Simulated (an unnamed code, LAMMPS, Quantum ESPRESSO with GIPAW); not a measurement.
# 39K and 73Ge NMR of a model of thiogermanate glass

Which local units give which NMR lines? A small periodic model is made and every site computed. The system is a thiogermanate glass of 27 atoms, Ge7K4S16.

**1. Melt and quench**

A glass has no crystal structure to start from, so one is made by melting and cooling. A pair potential does this.

7 GeO2 and 2 K2O are placed at random in a cube, melted at 3000 K and cooled at 100 K/ps under a pair potential with partial charges, then annealed from 600 K and put through a short minimisation. The parameters are a working set for making starting structures, not a validated force field for this composition.

The input, glass.data:

```
glass

27 atoms
3 atom types

0 7.6001 xlo xhi
0 7.6001 ylo yhi
0 7.6001 zlo zhi

Masses

1 72.630 # Ge
2 39.098 # K
3 15.999 # O

Atoms # charge

1 1 2.4000 2.9168 4.8560 0.1953
2 1 2.4000 7.4232 4.1491 4.4636
3 1 2.4000 1.0041 5.5004 0.6773
4 1 2.4000 5.3002 0.9451 3.4117
5 1 2.4000 1.1022 6.5979 2.3898
6 1 2.4000 3.7051 3.9691 4.5142
7 1 2.4000 0.9051 2.6069 7.1729
8 2 0.6000 5.3276 5.2927 5.8284
9 2 0.6000 6.4098 3.5925 7.1493
10 2 0.6000 4.5091 5.8785 0.8423
11 2 0.6000 2.5107 2.1131 5.3901
12 3 -1.2000 3.1694 2.4568 7.0726
13 3 -1.2000 0.5492 1.6002 2.4534
14 3 -1.2000 0.1364 6.1264 4.4157
15 3 -1.2000 7.1085 0.0176 7.5082
16 3 -1.2000 5.8897 5.5743 2.3417
17 3 -1.2000 3.2304 6.9975 3.6056
18 3 -1.2000 6.5087 3.2937 1.6085
19 3 -1.2000 4.8864 1.1831 6.2036
20 3 -1.2000 3.1219 1.4595 3.0210
21 3 -1.2000 1.3708 0.5025 6.1195
22 3 -1.2000 2.9869 3.8187 1.8307
23 3 -1.2000 3.6543 7.1531 5.3135
24 3 -1.2000 5.8529 6.8760 3.5393
25 3 -1.2000 2.0598 0.4508 0.7889
26 3 -1.2000 0.6762 2.5015 4.5507
27 3 -1.2000 3.8971 0.6508 0.2006
```

The input, in.glass:

```
units metal
atom_style charge
boundary p p p
read_data glass.data
pair_style hybrid/overlay coul/dsf 0.25 8.0 pedone 5.5
pair_coeff * * coul/dsf
pair_coeff 1 1 pedone 0 1 1 20 # Ge-Ge
pair_coeff 1 2 pedone 0 1 1 20 # Ge-K
pair_coeff 1 3 pedone 0.158118 2.29423 2.261313 5 # Ge-O
pair_coeff 2 2 pedone 0 1 1 20 # K-K
pair_coeff 2 3 pedone 0.011612 2.062605 3.305308 5 # K-O
pair_coeff 3 3 pedone 0.042395 1.379316 3.618701 22 # O-O
neigh_modify every 1 delay 0 check yes one 4000
minimize 1e-6 1e-6 300 3000
reset_timestep 0
timestep 0.001
velocity all create 3000 289 mom yes rot yes
thermo_style custom step temp pe press vol density
thermo 5000
fix 1 all nvt temp 3000 3000 0.1
run 20000
unfix 1
timestep 0.002
thermo 1125
dump 1 all custom 2700 quench.dump id type xs ys zs
dump_modify 1 sort id
fix 2 all nvt temp 3000 300 0.1
run 13500
unfix 2
undump 1
thermo 2500
fix 3 all npt temp 600 300 0.1 iso 1.0 1.0 1.0
run 15000
unfix 3
fix 4 all box/relax iso 0.0
minimize 1e-10 1e-8 2000 20000
write_dump all custom final.dump id type xs ys zs modify sort id
```

The run is started by

```console
$ lmp -in in.glass -log none -nocite
```

Numbers of over 12 decimals in the logs are rounded to 6 here.

Log:

```text
LAMMPS
  orthogonal box = (0 0 0) to (7.6001 7.6001 7.6001)
  27 atoms
   Step          Temp          E_pair         E_mol          TotEng         Press
         0   0             -128.68984      0             -128.68984      272645.19
       105   0             -364.14171      0             -364.14171     -1365.0739
Loop on 1 procs for 105 steps with 27 atoms
Minimization stats:
  Stopping criterion = energy tolerance
  Energy initial, next-to-last, final =
      -128.68983796762  -364.141691744386   -364.14171188075
   Step          Temp          PotEng         Press          Volume        Density
         0   3000          -364.14171      23166.218      438.99333      3.4829709
      5000   3290.0736     -360.25255      11297.485      438.99333      3.4829709
     10000   2928.024      -354.76488      63037.575      438.99333      3.4829709
     15000   2712.3541     -358.34036      5331.0061      438.99333      3.4829709
     20000   2578.6797     -353.31326      28980.525      438.99333      3.4829709
Loop on 1 procs for 20000 steps with 27 atoms
   Step          Temp          PotEng         Press          Volume        Density
     20000   2578.6797     -353.31326      28980.525      438.99333      3.4829709
     20250   2817.8455     -356.88849      56490.779      438.99333      3.4829709
     21375   2125.9604     -358.83537     -12782.6        438.99333      3.4829709
     22500   2909.3101     -360.99412      43564.346      438.99333      3.4829709
     23625   2328.861      -357.95469     -19101.499      438.99333      3.4829709
     24750   2019.947      -359.79977     -20660.559      438.99333      3.4829709
     25875   1450.1425     -360.32216     -31832.634      438.99333      3.4829709
     27000   1501.0396     -361.24933      13836.939      438.99333      3.4829709
     28125   1397.723      -361.71165     -5109.0011      438.99333      3.4829709
     29250   1282.7524     -362.14114      793.95469      438.99333      3.4829709
     30375   853.59829     -362.97846     -41712.15       438.99333      3.4829709
     31500   939.13812     -365.10129     -19812.287      438.99333      3.4829709
     32625   454.15376     -365.72489     -17357.967      438.99333      3.4829709
     33500   256.5576      -366.03921     -24474.326      438.99333      3.4829709
Loop on 1 procs for 13500 steps with 27 atoms
   Step          Temp          PotEng         Press          Volume        Density
     33500   256.5576      -366.03921     -24474.326      438.99333      3.4829709
     35000   505.07248     -365.19718     -3212.8929      424.53121      3.6016221
     37500   464.73887     -366.06142      18266.14       407.50886      3.7520681
     40000   552.80756     -365.52297      4105.9336      423.57797      3.6097274
     42500   425.91232     -365.70399     -16205.554      418.91154      3.6499377
     45000   342.54488     -366.19815      664.16561      415.43793      3.680456
     47500   246.89446     -366.56351     -9377.6604      405.24351      3.7730425
     48500   342.9458      -366.25549      8091.5198      413.29696      3.6995215
Loop on 1 procs for 15000 steps with 27 atoms
WARNING: Energy due to 1 extra global DOFs will be included in minimizer energies
   Step          Temp          PotEng         Press          Volume        Density
     48500   342.9458      -366.25549      8091.5198      413.29696      3.6995215
     48575   342.9458      -367.10325      3156.2687      408.96069      3.738748
Loop on 1 procs for 75 steps with 27 atoms
Minimization stats:
  Stopping criterion = energy tolerance
  Energy initial, next-to-last, final =
     -366.255488286521  -367.103254363744  -367.103254382267
```

After the quench: O replaced by S; the volume is scaled by 1.85.

**2. DFT relaxation**

Shieldings move by ppm for hundredths of an ångström, so the atoms must first be relaxed by DFT. Cell and atoms are free. D3 dispersion is added for the weak contacts.

This step: DFT, PBE-D3(BJ), plane waves, PAW, scalar-relativistic, relaxation; PAW set soft_1 (unnamed code).

The input, input.yaml:

```yaml
crystal:
  lattice:
    - [9.1120850652, 0.0, 0.0]
    - [0.0, 9.1120850652, 0.0]
    - [0.0, 0.0, 9.1120850652]
  atoms:
    - { symbol: Ge, position: [0.305382, 0.679161, 0.44749] }
    - { symbol: Ge, position: [0.308664, 0.4219, 0.109262] }
    - { symbol: Ge, position: [0.00082, 0.326512, 0.835978] }
    - { symbol: Ge, position: [0.840717, 0.203242, 0.252507] }
    - { symbol: Ge, position: [0.96835, 0.929573, 0.59242] }
    - { symbol: Ge, position: [0.730506, 0.542554, 0.536333] }
    - { symbol: Ge, position: [0.443, 0.064401, 0.304054] }
    - { symbol: K, position: [0.566899, 0.187249, 0.852629] }
    - { symbol: K, position: [0.118393, 0.857657, 0.977606] }
    - { symbol: K, position: [0.491251, 0.820244, 0.881884] }
    - { symbol: K, position: [0.760628, 0.757447, 0.0955] }
    - { symbol: S, position: [0.841274, 0.736903, 0.483601] }
    - { symbol: S, position: [0.320483, 0.193077, 0.151805] }
    - { symbol: S, position: [0.479766, 0.136937, 0.511816] }
    - { symbol: S, position: [0.502095, 0.600976, 0.545369] }
    - { symbol: S, position: [0.176498, 0.457221, 0.921065] }
    - { symbol: S, position: [0.920115, 0.258326, 0.043769] }
    - { symbol: S, position: [0.512632, 0.509029, 0.072075] }
    - { symbol: S, position: [0.370421, 0.846498, 0.294306] }
    - { symbol: S, position: [0.955674, 0.058731, 0.389822] }
    - { symbol: S, position: [0.221057, 0.521295, 0.300174] }
    - { symbol: S, position: [0.78228, 0.39041, 0.370394] }
    - { symbol: S, position: [0.073341, 0.147798, 0.713909] }
    - { symbol: S, position: [0.650422, 0.078871, 0.199308] }
    - { symbol: S, position: [0.837592, 0.444427, 0.720922] }
    - { symbol: S, position: [0.835082, 0.909243, 0.785627] }
    - { symbol: S, position: [0.169639, 0.795463, 0.593357] }
  symmetry: { detect: false }
kpoints:
  mp_grid: { grid: [1, 1, 1] }
scf:
  occupations: { method: fermi_dirac, width: 0.05 }
hamiltonian:
  xc: pbe
  dispersion: d3bj
  pseudopotentials: { kind: paw, paw: { folder: soft_1 } }
output:
  forces: true
  stress: true
relax:
  f_tol: 0.04
  max_steps: 160
  escape_saddle: false
  cell: { stress_tol: 0.4, fix: [] }
```

The run is started by

```console
$ dft run input.yaml --threads 4 --pin off --max-ram 14336MiB --backend cpu --events-out ev --progress --plain --runs-dir out
```

Log:

```text
Engine: dft, aarch64-unknown-linux-gnu
Pseudopotentials: kind: paw
Pseudopotential: Ge, paw, valence charge 14, recommended cutoff 420 eV (normal), soft_1/Ge.paw
Pseudopotential: K, paw, valence charge 9, recommended cutoff 420 eV (normal), soft_1/K.paw
Pseudopotential: S, paw, valence charge 6, recommended cutoff 420 eV (normal), soft_1/S.paw
Functional definition: PBE
  parameter kappa = 0.804
  parameter beta = 0.066725
  exchange = pbe_x(kappa = kappa, mu = beta*pi^2/3)
  correlation = pbe_c(beta = beta)
Crystal: 27 atoms, lattice volume = 756.577 Å³
Basis set: ecut = 420 eV, 14771 PW (Γ), exchange–correlation on 128×128×128 points (8 copies of the dense FFT grid, shifted against one another)
Bands: 142, of which v1, the nominal top of the filled ones, is band 115 counted from 1 (114 counted from 0)
Symmetry: 1 space group operations
k-points: 1
Non-local potential: Ge, projectors of the file, l = 0: 2, l = 1: 2, l = 2: 3, l = 3: 1
Non-local potential: K, projectors of the file, l = 0: 3, l = 1: 2, l = 2: 2
Non-local potential: S, projectors of the file, l = 0: 2, l = 1: 2, l = 2: 1
PAW form: soft (Blöchl's): semilocal exchange-correlation on the pseudo side does not see the compensation charge
PAW one-centre angular grid: Ge, 590 points (default); XC on 64 Gauss nodes
PAW one-centre angular grid: K, 110 points (default); XC on 64 Gauss nodes
PAW one-centre angular grid: S, 110 points (default); XC on 64 Gauss nodes
Initial density: superposition of atomic densities (chi_scale 0.1, normalization cell, long waves kept (reshape's long-wave potential 0.48 eV rms))
Initial wavefunctions: pseudopotential atomic-orbital guess
Functional: x = pbe(κ = 0.804, μ = 0.219515), c = pbe(β = 0.066725)
SCF iter   1: F=—  HF=-50664.312607 eV  |F-HF|=—  |Δ(HF+E_count)|=         —  Δρ=4.02e-2  dr2=2.72e1  ethr=3.10e-3  ⟨swp⟩=8.0  Hψ=660  notcnv=0  defer=10
preconditioner: auto → LDOS  [insulator: Δε(μ)=0.157 eV  Ē_g=8.786 eV  σ=0.050 eV  W_gap=0.66  n_scr=146 (ndim 8)  ℏωp=15.3 eV  f_vac=0.066  D(μ)=11.73/eV (n_scr^D=56)  ε∞_Penn≈4.0  β→1.0]
SCF iter   2: F=—  HF=-50659.774985 eV  |F-HF|=—  |Δ(HF+E_count)|=    4.54e0  Δρ=2.89e-2  dr2=1.33e1  ethr=3.10e-3  ⟨swp⟩=5.0  Hψ=347  notcnv=0  defer=19
SCF iter   3: F=—  HF=-50657.342948 eV  |F-HF|=—  |Δ(HF+E_count)|=    2.43e0  Δρ=1.65e-2  dr2=7.25e0  ethr=3.10e-3  ⟨swp⟩=3.0  Hψ=287  notcnv=0  defer=21
SCF iter   4: F=—  HF=-50656.836621 eV  |F-HF|=—  |Δ(HF+E_count)|=   5.06e-1  Δρ=6.75e-3  dr2=8.27e-1  ethr=3.10e-3  ⟨swp⟩=2.0  Hψ=134  notcnv=0  defer=21
SCF iter   5: F=—  HF=-50656.833041 eV  |F-HF|=—  |Δ(HF+E_count)|=   3.58e-3  Δρ=3.97e-3  dr2=3.80e-1  ethr=3.59e-4  ⟨swp⟩=2.0  Hψ=211  notcnv=0  defer=21
SCF iter   6: F=—  HF=-50656.813548 eV  |F-HF|=—  |Δ(HF+E_count)|=   1.95e-2  Δρ=2.04e-3  dr2=8.13e-2  ethr=1.65e-4  ⟨swp⟩=2.0  Hψ=131  notcnv=0  defer=21
SCF iter   7: F=—  HF=-50656.810410 eV  |F-HF|=—  |Δ(HF+E_count)|=   3.14e-3  Δρ=1.07e-3  dr2=2.68e-2  ethr=3.53e-5  ⟨swp⟩=2.0  Hψ=165  notcnv=0  defer=21
SCF iter   8: F=—  HF=-50656.807889 eV  |F-HF|=—  |Δ(HF+E_count)|=   2.52e-3  Δρ=5.99e-4  dr2=7.52e-3  ethr=1.17e-5  ⟨swp⟩=3.0  Hψ=268  notcnv=0  defer=21
SCF iter   9: F=—  HF=-50656.807141 eV  |F-HF|=—  |Δ(HF+E_count)|=   7.48e-4  Δρ=3.18e-4  dr2=1.98e-3  ethr=3.27e-6  ⟨swp⟩=2.0  Hψ=131  notcnv=0  defer=21
SCF iter  10: F=—  HF=-50656.807029 eV  |F-HF|=—  |Δ(HF+E_count)|=   1.12e-4  Δρ=1.85e-4  dr2=7.16e-4  ethr=8.62e-7  ⟨swp⟩=2.0  Hψ=169  notcnv=0  defer=21
SCF iter  11: F=—  HF=-50656.806949 eV  |F-HF|=—  |Δ(HF+E_count)|=   8.01e-5  Δρ=1.07e-4  dr2=2.61e-4  ethr=3.11e-7  ⟨swp⟩=2.0  Hψ=122  notcnv=0  defer=21
SCF iter  12: F=—  HF=-50656.806896 eV  |F-HF|=—  |Δ(HF+E_count)|=   5.31e-5  Δρ=4.40e-5  dr2=3.76e-5  ethr=1.13e-7  ⟨swp⟩=2.0  Hψ=233  notcnv=0  defer=21
[...]
SCF converged after 4 iterations
Free energy (F): -50669.684341 eV
Harris-Foulkes:  -50669.684341 eV  (|F-HF|=4.36e-8)
Internal energy: -50669.684335 eV  (E = F + TS)
E sigma→0 (E₀):  -50669.684338 eV
Entropy (-TS):   -0.000006 eV (-0.000 meV/atom)
Fermi energy:    5.101637 eV
--- Per-component energies (eV) ---
  E_band       = -1922.175576
  E_kinetic    = 3352.570651
  E_local      = -25438.813382  (includes V_loc(G=0)·N_el)
  E_nonlocal   = 2144.749806
  E_hartree    = 11396.818618
  E_xc         = -2459.537490
  E_vxc        = -2432.507308  (∫ρ·V_xc dr)
  E_paw        = -26975.655847  (= ΣΔE_a)
  E_vpaw       = -2341.825348  (= ΣTr[D̂ρ^β])
  E_aug_tail   = 0.000085  (compensation charges beyond the density's cutoff)
  E_ewald      = -12682.838866
  E_disp       = -6.977909  (pairwise vdW)
  E_smearing   = -0.000006  (= −TS)
  E_closure    = 0.000000  (closes the sum)
  Σ components = -50669.684341   (vs F -50669.684341, Δ=0.00e0)
--- Forces (eV/Å), atoms counted from 1 ---
  atom   1  Ge     0.01179360     0.00140513     0.00363022
  atom   2  Ge     0.00429128    -0.00841571    -0.00882923
  atom   3  Ge     0.00041483    -0.00366283     0.00125371
  atom   4  Ge     0.00132559    -0.00262904    -0.00216971
  atom   5  Ge     0.00473199    -0.00004389     0.00278895
  atom   6  Ge    -0.00225589     0.00073092     0.00241473
  atom   7  Ge    -0.00335104     0.00031044    -0.00383511
  atom   8  K      0.00017196    -0.00171410     0.00027169
  atom   9  K     -0.00104450     0.00021155     0.00000019
  atom  10  K      0.00098167    -0.00175428     0.00181760
  atom  11  K      0.00282372     0.00399710     0.00329461
  atom  12  S      0.00112315    -0.00007661    -0.00350600
  atom  13  S      0.00276571     0.00732317    -0.00066957
  atom  14  S     -0.00480844    -0.00191732     0.00231571
[...]
atom  23  S     -0.00240838     0.00608992     0.00026573
  atom  24  S      0.00139265     0.00154105     0.00000116
  atom  25  S      0.00200468     0.00177429     0.00084747
  atom  26  S     -0.00353606     0.00099760     0.00250528
  atom  27  S     -0.01011223     0.00524738    -0.00421703
  max |Σ_I F_I| component: 3.27e-5 eV/Å
--- Stress (GPa, compression-positive) ---
       -0.028782       0.008075       0.012216
        0.008075      -0.012654      -0.000198
        0.012216      -0.000198      -0.021308
  P = ⅓ Tr σ = -0.0209 GPa (-0.209 kbar)
--- Relaxed structure (36 steps of the walk, 34 accepted, 1 SCFs on fresh bases) ---
  F+E_penalty+E_count = -50669.68434101 eV   max|allowed force component| = 1.873e-2 eV/Å   (the final SCF, on the basis selected at the relaxed cell)
  cell:  # Å, volume = 676.9650 Å³
    - [8.574779, 0.717739, 0.338621]
    - [0.717739, 8.821178, 0.090643]
    - [0.338621, 0.090643, 9.025057]
  atoms:
    - { symbol: Ge, position: [0.342779, 0.623985, 0.411334] }
    - { symbol: Ge, position: [0.236144, 0.413989, 0.167396] }
    - { symbol: Ge, position: [0.061442, 0.333537, 0.842862] }
    - { symbol: Ge, position: [0.754520, 0.179284, 0.354041] }
    - { symbol: Ge, position: [0.932000, 0.876770, 0.590842] }
    - { symbol: Ge, position: [0.763465, 0.542224, 0.512983] }
    - { symbol: Ge, position: [0.454241, 0.061332, 0.283333] }
    - { symbol: K, position: [0.571941, 0.265129, 0.863734] }
    - { symbol: K, position: [0.112262, 0.921854, 0.961379] }
    - { symbol: K, position: [0.490069, 0.887097, 0.670972] }
    - { symbol: K, position: [0.762178, 0.658350, 0.046638] }
    - { symbol: S, position: [0.789378, 0.779108, 0.423940] }
    - { symbol: S, position: [0.237129, 0.160454, 0.163780] }
    - { symbol: S, position: [0.517135, 0.182563, 0.485640] }
    - { symbol: S, position: [0.505746, 0.544246, 0.594838] }
    - { symbol: S, position: [0.162368, 0.531465, 0.953418] }
    - { symbol: S, position: [0.907252, 0.247234, 0.014153] }
    - { symbol: S, position: [0.477838, 0.455719, 0.195077] }
    - { symbol: S, position: [0.433359, 0.806801, 0.254015] }
    - { symbol: S, position: [0.969939, 0.097728, 0.472318] }
    - { symbol: S, position: [0.129895, 0.511745, 0.386016] }
    - { symbol: S, position: [0.823482, 0.414855, 0.296356] }
    - { symbol: S, position: [0.240980, 0.179943, 0.722193] }
    - { symbol: S, position: [0.691845, 0.057328, 0.152361] }
    - { symbol: S, position: [0.835904, 0.467207, 0.739336] }
    - { symbol: S, position: [0.800574544107, 0.916353, 0.804865] }
    - { symbol: S, position: [0.179116, 0.758845, 0.619162] }
```

The job ended after 76 s (4 threads of Arm Neoverse V2, shared host; peak memory 0.73 GiB; 4.7 min of CPU time).

The steps of the relaxation (22 of 37):

| step | energy less that of the first step (eV) | largest force component (eV/Å) | pressure (GPa) | volume (Å³) |
| --- | --- | --- | --- | --- |
| 1 | 0.0000 | 3.2823 | 8.00 | 756.58 |
| 3 | -8.5673 | 0.9111 | -0.83 | 777.18 |
| 4 | -9.7475 | 0.5037 | -1.42 | 751.77 |
| 6 | -10.7675 | 0.3537 | -0.58 | 711.25 |
| 8 | -11.5141 | 0.3680 | 0.14 | 698.62 |
| 10 | -11.8178 | 0.1951 | 0.09 | 701.09 |
| 11 | -11.8883 | 0.2105 | -0.05 | 704.10 |
| 13 | -12.0278 | 0.3094 | -0.08 | 699.44 |
| 15 | -12.2553 | 0.4316 | 0.01 | 694.14 |
| 16 | -12.2979 | 0.7441 | 0.25 | 691.28 |
| 18 | -12.0191 | 1.5823 | 0.19 | 699.64 |
| 20 | -12.4634 | 0.0937 | -0.01 | 694.11 |
| 22 | -12.5451 | 0.1251 | -0.06 | 692.80 |
| 23 | -12.6041 | 0.1453 | -0.08 | 691.09 |
| 25 | -12.7588 | 0.1724 | -0.09 | 685.35 |
| 27 | -12.8239 | 0.1603 | -0.09 | 677.48 |
| 28 | -12.8411 | 0.1094 | 0.09 | 676.45 |
| 30 | -12.8568 | 0.1820 | 0.07 | 674.92 |
| 32 | -12.8140 | 0.2963 | -0.07 | 681.70 |
| 34 | -12.8787 | 0.0365 | -0.01 | 677.33 |
| 35 | -12.8795 | 0.0533 | 0.01 | 676.92 |
| 37* | -12.8767 | 0.0187 | -0.02 | 676.97 |

Relaxation steps marked * repeat the geometry before them on a plane-wave basis chosen anew for their cell, so energy and pressure can jump there. Other such steps can lie between the rows shown. Relaxation steps 18, 32 were tried and not accepted.

| cell as run | before | after | change |
| --- | --- | --- | --- |
| a (Å) | 9.112 | 8.611 | -5.5 % |
| b (Å) | 9.112 | 8.851 | -2.9 % |
| c (Å) | 9.112 | 9.032 | -0.9 % |
| α (°) | 90.00 | 88.67 | -1.5 % |
| β (°) | 90.00 | 85.56 | -4.9 % |
| γ (°) | 90.00 | 80.55 | -10.5 % |
| volume (Å³/atom) | 28.02 | 25.07 | -10.5 % |

The atoms that moved most (Å, as changes of fractional coordinates times the final cell):

| atom | dx | dy | dz | length |
| --- | --- | --- | --- | --- |
| K10 | -0.034 | 0.570 | -1.898 | 1.982 |
| S23 | 1.463 | 0.405 | 0.134 | 1.524 |
| S18 | -0.295 | -0.484 | 1.093 | 1.232 |
| Ge4 | -0.722 | -0.264 | 0.885 | 1.172 |
| S21 | -0.759 | -0.142 | 0.743 | 1.072 |
| K11 | -0.074 | -0.877 | -0.449 | 0.989 |
| S20 | 0.178 | 0.362 | 0.753 | 0.854 |
| S13 | -0.734 | -0.347 | 0.077 | 0.815 |

The relaxed structure:

```
Ge K S
1.0
     8.57478    0.71774    0.33862
     0.71774    8.82118    0.09064
     0.33862    0.09064    9.02506
Ge K S
7 4 16
Direct
  0.34278 0.62398 0.41133
  0.23614 0.41399 0.16740
  0.06144 0.33354 0.84286
  0.75452 0.17928 0.35404
  0.93200 0.87677 0.59084
  0.76346 0.54222 0.51298
  0.45424 0.06133 0.28333
  0.57194 0.26513 0.86373
  0.11226 0.92185 0.96138
  0.49007 0.88710 0.67097
  0.76218 0.65835 0.04664
  0.78938 0.77911 0.42394
  0.23713 0.16045 0.16378
  0.51713 0.18256 0.48564
  0.50575 0.54425 0.59484
  0.16237 0.53146 0.95342
  0.90725 0.24723 0.01415
  0.47784 0.45572 0.19508
  0.43336 0.80680 0.25401
  0.96994 0.09773 0.47232
  0.12989 0.51175 0.38602
  0.82348 0.41485 0.29636
  0.24098 0.17994 0.72219
  0.69184 0.05733 0.15236
  0.83590 0.46721 0.73934
  0.80057 0.91635 0.80486
  0.17912 0.75885 0.61916
```

[end of part 1 of 3]

[Banner, clock, file and message-heading lines were taken out of the pw.x and gipaw.x logs.]

[Logs are printed without paths, hosts, clocks, repeated set-up lines and the standing remarks that a program may print on its own settings, such as how far it seeks lower states.]

[Hosts, paths, dates, database ids (printed as entryN), source tags and the programs' standing remarks are cut or masked in the printed files.]

[Where a shifted k mesh is named, it is that of the shielding runs; field gradients and relaxations by the unnamed code can have run on the unshifted mesh.]

[This study's Quantum ESPRESSO runs used a patched development version (8.0dev).]
